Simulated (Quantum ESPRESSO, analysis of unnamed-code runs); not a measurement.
# Si (Fd-3m):B_Si (−1), modes by finite differences (Quantum ESPRESSO)

Aim: the highest vibrational modes at B_Si in Si (Fd-3m), charge −1, from forces under small displacements. Model: a cell of 64 host atoms with 1 Si taken out and 1 B put in.

Method: Quantum ESPRESSO plane-wave DFT, PBE, GBRV 1.5 PBE potentials; relaxation and finite-displacement force constants of a defect supercell, in Quantum ESPRESSO 7.5.

## 1. Set-up

The cell holds 64 atoms: 63 Si and 1 B. Its edges and angles: a = 10.936 Å, b = 10.936 Å, c = 10.936 Å, α = 90.0°, β = 90.0°, γ = 90.0°. It derives from Si. Nearest the centre at fractional (0.500, 0.500, 0.500): B57 at 0.04 Å, Si16 at 2.35 Å, Si23 at 2.36 Å, Si38 at 2.38 Å, Si61 at 2.40 Å, Si59 at 3.84 Å, Si50 at 3.84 Å, Si27 at 3.85 Å. The cell carries charge −1.

The host's cell was relaxed beforehand at this level; the supercell's shortest repeat is 10.9 Å, and it is sampled at the zone centre.

## 2. Relaxation

Harmonic modes want a structure without forces; the start is slightly displaced and has no symmetry.

Input file pw.in:

```
&CONTROL
  calculation = 'relax'
  prefix = 'pwscf'
  outdir = './tmp'
  pseudo_dir = './pseudo'
  tprnfor = .true.
  disk_io = 'low'
  nstep = 90
  forc_conv_thr = 0.00047
  etot_conv_thr = 0.0001
/
&SYSTEM
  ibrav = 0
  nat = 64
  ntyp = 2
  ecutwfc = 45
  ecutrho = 360
  nbnd = 136
  occupations = 'smearing'
  smearing = 'fd'
  degauss = 0.00073499
  tot_charge = -1
  nosym = .true.
/
&ELECTRONS
  conv_thr = 6d-08
  electron_maxstep = 100
  mixing_beta = 0.5
/
&IONS
  ion_dynamics = 'bfgs'
/
ATOMIC_SPECIES
Si    28.0850 si_pbe_v1.uspp.F.UPF
B     10.8100 b_pbe_v1.4.uspp.F.UPF
CELL_PARAMETERS angstrom
  10.9364689377    0.0000000000    0.0000000000
   0.0000000000   10.9364689377    0.0000000000
   0.0000000000    0.0000000000   10.9364689377
ATOMIC_POSITIONS crystal
Si    -0.0010998954   -0.0018164350   -0.0003406423
Si     0.0005766650    0.2515581536    0.2501504687
Si     0.2492420122   -0.0010763717    0.2510269482
Si     0.2522421995    0.2503741182   -0.0016915816
Si     0.1236856838    0.1271945188    0.1252782650
Si     0.1226242768    0.3748852058    0.3734045683
Si     0.3741368950    0.1243306718    0.3740216494
Si     0.3757589906    0.3749134739    0.1241915609
Si     0.0005618420    0.0011381946    0.4977464984
Si    -0.0003521202    0.2486548482    0.7497625076
Si     0.2482314876    0.0000283781    0.7499480375
Si     0.2495825832    0.2485627082    0.4994566020
Si     0.1235031793    0.1231412528    0.6253083066
Si     0.1234784624    0.3766051288    0.8759828414
Si     0.3722598788    0.1253732405    0.8734889319
Si     0.3750453399    0.3750598438    0.6222727535
Si    -0.0003201525    0.4996491692    0.0013194394
Si    -0.0016204227    0.7510122672    0.2484926953
Si     0.2495456154    0.4988472424    0.2519870188
Si     0.2507793371    0.7533352618    0.0008804255
Si     0.1261589564    0.6261530452    0.1241679972
Si     0.1249039519    0.8768521365    0.3744561077
Si     0.3752589495    0.6249708908    0.3758355757
Si     0.3744995065    0.8747910269    0.1253324402
Si     0.0001413022    0.4988136398    0.5012286183
Si    -0.0017809421    0.7483526005    0.7482409883
Si     0.2513262584    0.4995054048    0.7486681674
Si     0.2484418809    0.7505776057    0.4985532250
Si     0.1232552711    0.6258421270    0.6233586461
Si     0.1245577574    0.8749907262    0.8743891968
Si     0.3749258070    0.6268362053    0.8742910498
Si     0.3732727874    0.8724807970    0.6247191514
Si     0.4995168591    0.0003635875   -0.0006367383
Si     0.4993435197    0.2490106737    0.2492871194
Si     0.7502197602   -0.0005216758    0.2501377618
Si     0.7526075883    0.2506571383   -0.0021616984
Si     0.6273776361    0.1254770420    0.1237087972
Si     0.6262440701    0.3750242157    0.3741561922
Si     0.8741311059    0.1236374508    0.3750659980
Si     0.8764659439    0.3745541722    0.1255771846
Si     0.5025725571   -0.0016658813    0.5003532068
Si     0.4995797040    0.2485471690    0.7485929912
Si     0.7499790355    0.0005950688    0.7492708938
Si     0.7500745998    0.2509905510    0.5004067509
Si     0.6261914314    0.1256328308    0.6256693280
Si     0.6275053343    0.3758547163    0.8751775772
Si     0.8759737290    0.1237393687    0.8745368183
Si     0.8760879483    0.3758651605    0.6271236677
Si     0.5000143644    0.4979943328    0.0026707618
Si     0.5014989657    0.7485478803    0.2518870218
Si     0.7500444423    0.4975120917    0.2494234603
Si     0.7493020089    0.7521819403   -0.0010863680
Si     0.6246521491    0.6246204065    0.1244802169
Si     0.6237462945    0.8753004904    0.3764768999
Si     0.8758558215    0.6237278813    0.3734229612
Si     0.8751631791    0.8740308844    0.1241356913
B      0.4976962017    0.5026752121    0.5012571962
Si     0.4986642297    0.7512456629    0.7518412988
Si     0.7467225893    0.4992470905    0.7494678723
Si     0.7508891185    0.7498334031    0.4996839501
Si     0.6249199403    0.6275419435    0.6279625382
Si     0.6242801702    0.8737296028    0.8786929924
Si     0.8736562235    0.6242135460    0.8750501737
Si     0.8756628002    0.8764113818    0.6255362479
K_POINTS gamma
```

Command:

```sh
> OMP_NUM_THREADS=1 mpirun -n 4 pw.x -in pw.in > pw.out
```

Log:

```text
[shortened: banners, details of potentials and solvers, and blank lines are left out]
     gamma-point specific algorithms are used
     bravais-lattice index     =            0
     lattice parameter (alat)  =      20.6669  a.u.
     unit-cell volume          =    8827.3017 (a.u.)^3
     number of atoms/cell      =           64
     number of atomic types    =            2
     number of electrons       =       256.00
     number of Kohn-Sham states=          136
     kinetic-energy cutoff     =      45.0000  Ry
     charge density cutoff     =     360.0000  Ry
     scf convergence threshold =      6.0E-08
     mixing beta               =       0.5000
     number of iterations used =            8  plain     mixing
     energy convergence thresh.=      1.0E-04
     force convergence thresh. =      4.7E-04
     Exchange-correlation=  SLA  PW   PBX  PBC
                           (   1   4   3   4   0   0   0)
     nstep                     =           90
     crystal axes: (cart. coord. in units of alat)
               a(1) = (   1.000000   0.000000   0.000000 )
               a(2) = (   0.000000   1.000000   0.000000 )
               a(3) = (   0.000000   0.000000   1.000000 )
     PseudoPot. # 1 for Si read from file:
     si_pbe_v1.uspp.F.UPF
     Pseudo is Ultrasoft + core correction, Zval =  4.0
[...]
PseudoPot. # 2 for B  read from file:
     b_pbe_v1.4.uspp.F.UPF
     Pseudo is Ultrasoft + core correction, Zval =  3.0
     atomic species   valence    mass     pseudopotential
     Si                4.00    28.08500     Si( 1.00)
     B                 3.00    10.81000     B ( 1.00)
     No symmetry found
     site n.     atom                  positions (alat units)
         1        Si     tau(   1) = (  -0.0010999  -0.0018164  -0.0003406  )
         2        Si     tau(   2) = (   0.0005767   0.2515582   0.2501505  )
         3        Si     tau(   3) = (   0.2492420  -0.0010764   0.2510269  )
         4        Si     tau(   4) = (   0.2522422   0.2503741  -0.0016916  )
[...]
number of k points=     1  Fermi-Dirac smearing, width (Ry)=  0.0007
                       cart. coord. in units 2pi/alat
        k(    1) = (   0.0000000   0.0000000   0.0000000), wk =   2.0000000
     Dense  grid:   509179 G-vectors     FFT dimensions: ( 125, 125, 125)
     Smooth grid:   180047 G-vectors     FFT dimensions: (  90,  90,  90)
     starting charge     254.9574, renormalised to     256.0000
     Self-consistent Calculation
     iteration #  1     ecut=    45.00 Ry     beta= 0.50
     total energy              =    -609.79596879 Ry
     estimated scf accuracy    <       2.04964891 Ry
     iteration #  2     ecut=    45.00 Ry     beta= 0.50
     total energy              =    -609.74257199 Ry
     estimated scf accuracy    <       0.63864144 Ry
     iteration #  3     ecut=    45.00 Ry     beta= 0.50
     total energy              =    -609.80443400 Ry
     estimated scf accuracy    <       0.53852033 Ry
[...]
estimated scf accuracy    <       0.00000080 Ry
[... 123 further cycles ...]
     iteration #  5     ecut=    45.00 Ry     beta= 0.50
     total energy              =    -610.00001980 Ry
     estimated scf accuracy    <       0.00000001 Ry
     iteration #  6     ecut=    45.00 Ry     beta= 0.50
     total energy              =    -610.00001980 Ry
     estimated scf accuracy    <          1.4E-09 Ry
     iteration #  7     ecut=    45.00 Ry     beta= 0.50
     End of self-consistent calculation
          k = 0.0000 0.0000 0.0000 ( 22513 PWs)   bands (ev):
    -5.8340  -4.7767  -4.7764  -4.7705  -4.7704  -4.7702  -4.7664  -3.8674
    -3.8671  -3.8669  -3.8421  -3.8418  -3.8306  -3.8305  -3.8302  -3.8059
    -3.7987  -3.7984  -3.7981  -3.5298  -3.5296  -3.5295  -3.5097  -1.7829
    -1.7812  -1.7809  -1.7806  -1.7777  -1.7776  -1.6441  -1.6440  -1.6438
[...]
the Fermi energy is     6.3858 ev
!    total energy              =    -610.00001980 Ry
     estimated scf accuracy    <          1.6E-10 Ry
     smearing contrib. (-TS)   =      -0.00000000 Ry
     internal energy E=F+TS    =    -610.00001980 Ry
     The total energy is F=E-TS. E is the sum of the following terms:
     one-electron contribution =     156.38992179 Ry
     hartree contribution      =      37.77410881 Ry
     xc contribution           =    -274.39288779 Ry
     ewald contribution        =    -529.77116261 Ry
     convergence has been achieved in   7 iterations
     Forces acting on atoms (cartesian axes, Ry/au):
     atom    1 type  1   force =    -0.00009286   -0.00002454   -0.00002974
     atom    2 type  1   force =     0.00014449   -0.00008008   -0.00013111
     atom    3 type  1   force =    -0.00028206    0.00016879   -0.00020504
     atom    4 type  1   force =    -0.00023765   -0.00025856    0.00023601
[...]
Total force =     0.002273     Total SCF correction =     0.000021
     Energy error            =      1.1E-05 Ry
     Gradient error          =      4.8E-04 Ry/Bohr
     number of scf cycles    =  16
     number of bfgs steps    =  15
     energy             old  =    -610.0000085753 Ry
     energy             new  =    -610.0000197981 Ry
     CASE: energy            _new < energy            _old
     new trust radius        =       0.0017438715 bohr
     new conv_thr            =       0.0000000006 Ry
ATOMIC_POSITIONS (crystal)
Si              -0.0000982022       -0.0002054430       -0.0000459282
Si              -0.0003532469        0.2502313690        0.2501558833
Si               0.2502886534       -0.0002526865        0.2502293738
Si               0.2501813164        0.2505029794       -0.0004562910
[...]
Self-consistent Calculation
     iteration #  1     ecut=    45.00 Ry     beta= 0.50
     total energy              =    -610.00002788 Ry
     estimated scf accuracy    <       0.00000194 Ry
     iteration #  2     ecut=    45.00 Ry     beta= 0.50
     total energy              =    -610.00002803 Ry
     estimated scf accuracy    <       0.00000052 Ry
     iteration #  3     ecut=    45.00 Ry     beta= 0.50
     total energy              =    -610.00002807 Ry
     estimated scf accuracy    <       0.00000037 Ry
[...]
estimated scf accuracy    <       0.00000006 Ry
     iteration #  5     ecut=    45.00 Ry     beta= 0.50
     total energy              =    -610.00002814 Ry
     estimated scf accuracy    <          3.8E-09 Ry
     iteration #  6     ecut=    45.00 Ry     beta= 0.50
     total energy              =    -610.00002814 Ry
     estimated scf accuracy    <          1.0E-09 Ry
     iteration #  7     ecut=    45.00 Ry     beta= 0.50
     End of self-consistent calculation
          k = 0.0000 0.0000 0.0000 ( 22513 PWs)   bands (ev):
    -5.8341  -4.7769  -4.7766  -4.7706  -4.7705  -4.7703  -4.7661  -3.8675
    -3.8672  -3.8669  -3.8424  -3.8422  -3.8306  -3.8305  -3.8303  -3.8053
    -3.7989  -3.7986  -3.7982  -3.5294  -3.5293  -3.5291  -3.5098  -1.7830
    -1.7813  -1.7810  -1.7808  -1.7780  -1.7779  -1.6442  -1.6442  -1.6440
[...]
the Fermi energy is     6.3856 ev
!    total energy              =    -610.00002814 Ry
     estimated scf accuracy    <          3.7E-10 Ry
     smearing contrib. (-TS)   =      -0.00000000 Ry
     internal energy E=F+TS    =    -610.00002814 Ry
     The total energy is F=E-TS. E is the sum of the following terms:
     one-electron contribution =     156.39161810 Ry
     hartree contribution      =      37.77320395 Ry
     xc contribution           =    -274.39298153 Ry
     ewald contribution        =    -529.77186866 Ry
     convergence has been achieved in   7 iterations
     Forces acting on atoms (cartesian axes, Ry/au):
     atom    1 type  1   force =    -0.00006924    0.00000251   -0.00001540
     atom    2 type  1   force =     0.00004602   -0.00009383   -0.00008036
     atom    3 type  1   force =    -0.00024873    0.00020018   -0.00025224
     atom    4 type  1   force =    -0.00021633   -0.00018445    0.00026164
[...]
Total force =     0.002207     Total SCF correction =     0.000037
     Energy error            =      8.3E-06 Ry
     Gradient error          =      4.6E-04 Ry/Bohr
     bfgs converged in  17 scf cycles and  16 bfgs steps
     (criteria: energy <  1.0E-04 Ry, force <  4.7E-04 Ry/Bohr)
     End of BFGS Geometry Optimization
     Final energy             =    -610.0000281404 Ry
Begin final coordinates
ATOMIC_POSITIONS (crystal)
Si              -0.0000982022       -0.0002054430       -0.0000459282
Si              -0.0003532469        0.2502313690        0.2501558833
Si               0.2502886534       -0.0002526865        0.2502293738
Si               0.2501813164        0.2505029794       -0.0004562910
[...]
End final coordinates
   JOB DONE.
```

The job ended after 14 min (4 MPI ranks of Arm Neoverse V1, shared host; peak memory 3.6 GiB).

Step by step:

| step | energy less that of the first step (eV) |
| --- | --- |
| 0 | 0.0000 |
| 1 | -0.5057 |
| 2 | -0.8978 |
| 3 | -1.2830 |
| 4 | -1.4797 |
| 5 | -1.5276 |
| 6 | -1.5634 |
| 7 | -1.5984 |
| 8 | -1.6124 |
| 9 | -1.6141 |
| 10 | -1.6158 |
| 11 | -1.6171 |
| 12 | -1.6174 |
| 13 | -1.6177 |
| 14 | -1.6180 |
| 15 | -1.6182 |
| 16 | -1.6183 |

The atoms that moved most (Å):

| atom | dx | dy | dz | length |
| --- | --- | --- | --- | --- |
| Si61 | -0.156 | -0.181 | -0.188 | 0.304 |
| Si38 | -0.171 | 0.156 | 0.164 | 0.284 |
| Si23 | 0.149 | -0.154 | 0.145 | 0.259 |
| Si16 | 0.153 | 0.155 | -0.127 | 0.252 |
| Si58 | 0.025 | -0.063 | -0.070 | 0.097 |
| Si12 | 0.055 | 0.064 | 0.017 | 0.086 |
| Si34 | 0.020 | 0.060 | 0.058 | 0.086 |
| Si28 | 0.063 | -0.055 | 0.000 | 0.083 |

First to last step the energy falls by 1.618 eV; the largest move, 0.30 Å, is that of Si61.

## 3. Displaced atoms

Forces at +u and −u give one row of force constants by a central difference; the threshold is tighter, since small differences of forces are read.

5 atoms, the light atom and those nearest to it (Si16, Si23, Si38, B57 and Si61) are moved by ±0.015 Å along x, y and z, one at a time: 30 runs. The first:

Input file pw.in:

```
&CONTROL
  calculation = 'scf'
  prefix = 'pwscf'
  outdir = './tmp'
  pseudo_dir = './pseudo'
  tprnfor = .true.
  disk_io = 'low'
/
&SYSTEM
  ibrav = 0
  nat = 64
  ntyp = 2
  ecutwfc = 45
  ecutrho = 360
  nbnd = 136
  occupations = 'smearing'
  smearing = 'fd'
  degauss = 0.00073499
  tot_charge = -1
  nosym = .true.
/
&ELECTRONS
  conv_thr = 1d-09
  electron_maxstep = 100
  mixing_beta = 0.5
  startingpot = 'file'
  startingwfc = 'file'
/
ATOMIC_SPECIES
Si    28.0850 si_pbe_v1.uspp.F.UPF
B     10.8100 b_pbe_v1.4.uspp.F.UPF
CELL_PARAMETERS angstrom
  10.9364689377    0.0000000000    0.0000000000
   0.0000000000   10.9364689377    0.0000000000
   0.0000000000    0.0000000000   10.9364689377
ATOMIC_POSITIONS crystal
Si    -0.0000982022   -0.0002054430   -0.0000459282
Si    -0.0003532469    0.2502313690    0.2501558833
[... 13 atom lines left out ...]
Si     0.3904331128    0.3892416389    0.6106884890
[... 6 atom lines left out ...]
Si     0.3888526340    0.6108623935    0.3890628755
[... 14 atom lines left out ...]
Si     0.6106384319    0.3893303921    0.3891771076
[... 18 atom lines left out ...]
B      0.4998155167    0.5002021159    0.4999449957
[... 1 atom line left out ...]
Si     0.7450756808    0.5011132975    0.7454616800
[... 1 atom line left out ...]
Si     0.6106328858    0.6109620604    0.6107924044
[... 2 atom lines left out ...]
Si     0.8729970017    0.8731154706    0.6242228189
K_POINTS gamma
```

Log:

```text
[shortened: banners, details of potentials and solvers, and blank lines are left out]
[banner, memory and clock lines left out]
     gamma-point specific algorithms are used
     bravais-lattice index     =            0
     lattice parameter (alat)  =      20.6669  a.u.
     unit-cell volume          =    8827.3017 (a.u.)^3
     number of atoms/cell      =           64
     number of atomic types    =            2
     number of electrons       =       256.00
     number of Kohn-Sham states=          136
     kinetic-energy cutoff     =      45.0000  Ry
     charge density cutoff     =     360.0000  Ry
     scf convergence threshold =      1.0E-09
     mixing beta               =       0.5000
     number of iterations used =            8  plain     mixing
     Exchange-correlation=  SLA  PW   PBX  PBC
                           (   1   4   3   4   0   0   0)
     crystal axes: (cart. coord. in units of alat)
               a(1) = (   1.000000   0.000000   0.000000 )
[...]
The initial density is read from file :
     ./tmp/pwscf.save/charge-density
     Self-consistent Calculation
     iteration #  1     ecut=    45.00 Ry     beta= 0.50
     total energy              =    -609.99880838 Ry
     estimated scf accuracy    <       0.00306255 Ry
     iteration #  2     ecut=    45.00 Ry     beta= 0.50
[...]
total energy              =    -609.99992885 Ry
     estimated scf accuracy    <          2.1E-09 Ry
     iteration # 11     ecut=    45.00 Ry     beta= 0.50
[...]
k = 0.0000 0.0000 0.0000 ( 22513 PWs)   bands (ev):
    -5.8340  -4.7771  -4.7763  -4.7712  -4.7701  -4.7692  -4.7666  -3.8681
[...]
the Fermi energy is     6.3859 ev
!    total energy              =    -609.99992885 Ry
     estimated scf accuracy    <          3.7E-10 Ry
[...]
convergence has been achieved in  11 iterations
     Forces acting on atoms (cartesian axes, Ry/au):
     atom    1 type  1   force =    -0.00008066    0.00003035   -0.00004359
[...]
Total force =     0.008556     Total SCF correction =     0.000038
```

It took 59 s on 4 MPI ranks; peak memory 2.8 GiB.

Force on B57 when it is itself moved (eV/Å):

| move | Fx | Fy | Fz |
| --- | --- | --- | --- |
| −x | 0.1765 | -0.0026 | -0.0013 |
| +x | -0.1813 | -0.0029 | -0.0015 |
| −y | -0.0023 | 0.1761 | -0.0013 |
| +y | -0.0026 | -0.1816 | -0.0015 |
| −z | -0.0023 | -0.0027 | 0.1774 |
| +z | -0.0025 | -0.0028 | -0.1802 |

The 30 runs took 30 min together.

## 4. The modes

The force constants among the moved atoms are symmetrised, corrected on the diagonal by the sum over all atoms, weighted by the masses and diagonalised.

Frequencies (cm⁻¹): 251, 251, 251, 326, 326, 326, 348, 348, 348, 353, 353, 370, 594, 594, 594.

The highest, neighbours within 1.3 cm⁻¹ together:

| mode (cm⁻¹) | modes | mostly on | share |
| --- | --- | --- | --- |
| 594 | 3 | B57 | 0.82 |
| 370 | 1 | 4 Si atoms | 1.00 |
| 353 | 2 | 4 Si atoms | 1.00 |
| 348 | 3 | 4 Si atoms | 1.00 |
| 326 | 3 | 4 Si atoms | 1.00 |

With one mass changed (modes that lie mostly on that atom and can be followed):

| atom | new mass (u) | mode (cm⁻¹) | with the new mass (cm⁻¹) | old over new |
| --- | --- | --- | --- | --- |
| B57 | 10.013 | 594 | 613 | 0.969 |
| B57 | 10.013 | 594 | 613 | 0.969 |
| B57 | 10.013 | 594 | 613 | 0.969 |

## 5. Outcome

```yaml
atoms_displaced: 5
highest_modes: 594 (3 modes), 370, 353 (2 modes), 348 (3 modes) cm⁻¹
highest_mode_lies_on: B57, share 0.82
```

**Reading.** The highest mode lies at 594 cm⁻¹, with a share of 0.82 on B57. In the relaxed cell the nearest neighbours of B57 are Si61 at 2.10 Å, Si16 at 2.10 Å and Si38 at 2.10 Å. A mass of 10.01 u on B57 moves the 594 cm⁻¹ mode to 613 cm⁻¹, a ratio of 0.969 against 0.962 for the atom alone on a fixed wall. The host's spectrum isn't part of this session; modes inside it are discrete here only because the other atoms are held. The runs told in this session's steps took 44 min of wall time together, on 4 MPI ranks. Limits: harmonic modes at zero temperature, one cell at the zone centre, and PBE's own bond lengths, which move frequencies by a few per cent; hydrogen in a bridge or a short hydrogen bond is strongly anharmonic, and modes on the outer displaced atoms depend on the cut.

[Logs are printed without paths, hosts, clocks, repeated set-up lines and the standing remarks that a program may print on its own settings, such as how far it seeks lower states.]

[Hosts, paths, dates, database ids (printed as entryN), source tags and the programs' standing remarks are cut or masked in the printed files.]
